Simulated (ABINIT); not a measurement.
Records of electronic-structure calculations.

**AlInTe3 (Pm-3m): zone-centre phonons**

The structure is cubic, space group Pm-3m (No. 221). The conventional cell has a = 5.294 Å, b = 5.294 Å, c = 5.294 Å, α = 90.00°, β = 90.00°, γ = 90.00°. Nearest to In lie 12 Te at 3.74 Å. Al has 6 Te at 2.65 Å nearest. Te has 2 Al at 2.65 Å nearest. Farther neighbours and most contacts between anions are not listed.

```yaml
method: DFT LDA, scalar-relativistic, plane waves, HGH norm-conserving pseudopotentials
program: ABINIT 10.8.3
settings_of_one_run: cutoff 20 Ha, 4×4×4 k-mesh, nonlocal form Legendre, methfessel-paxton occupations, smearing width 0.01 Ha, q point (0, 0, 0), tolvrs 1.00e-10
notes: The structure was built from a prototype and need not be the compound’s stable phase. The program’s warnings: Pseudopotential file pspxc: 1, not equal TO input ixc: 7 
. Spin-orbit coupling is left out, which can matter for the heavy elements here. The HGH files keep few electrons and have no core correction, which is cheap but rough for In. In a metal the frequencies hang on the k mesh and the smearing, most of all near Kohn anomalies.
space_group_after_relaxation: Pm-3m
volume_per_atom: 29.7 Å³
highest_optical_zone_centre_mode_no_lo_to_term: 264.9 cm⁻¹
lowest_optical_zone_centre_mode: -52.7 cm⁻¹
imaginary_optical_modes_at_the_zone_centre_no_q_mesh_in_this_session: yes
```

At the LDA level the optical modes of AlInTe3 (Pm-3m) at the zone centre run from 53i to 265 cm⁻¹, so the structure is a saddle point, with 9 modes beyond 10i cm⁻¹ there. These are harmonic frequencies at zero temperature: anharmonic shifts and linewidths and thermal expansion are left out.

Wall times in the study that this comes from, which may hold more runs than are used here (ABINIT, LDA, AlInTe3, 5 atoms, k-mesh 4×4×4), on shared hosts:

| run | cutoff | hardware | runs | wall time |
| --- | --- | --- | --- | --- |
| single point | 20 Ha | 4 MPI ranks of Arm Neoverse V1 | 2 | 9 to 13 s each |
| relax cell and atoms | 21 Ha | 4 MPI ranks of Arm Neoverse V1 | 1 | 30 s |
| relax cell and atoms | 26 Ha | 4 MPI ranks of Arm Neoverse V1 | 1 | 42 s |
| zone-centre linear response | 20 Ha | 4 MPI ranks of Arm Neoverse V1 | 1 | 77 s |
| zone-centre analysis | 20 Ha | 1 thread of Arm Neoverse V1 | 1 | 0.49 s |

Each time is that of one step. Some steps read the files of earlier runs, which need not all be listed here.

[Host names and launcher messages were left out of these logs when they were recorded.]

[Logs are printed without paths, hosts, clocks, repeated set-up lines and the standing remarks that a program may print on its own settings, such as how far it seeks lower states.]

[Hosts, paths, dates, database ids (printed as entryN), source tags and the programs' standing remarks are cut or masked in the printed files.]
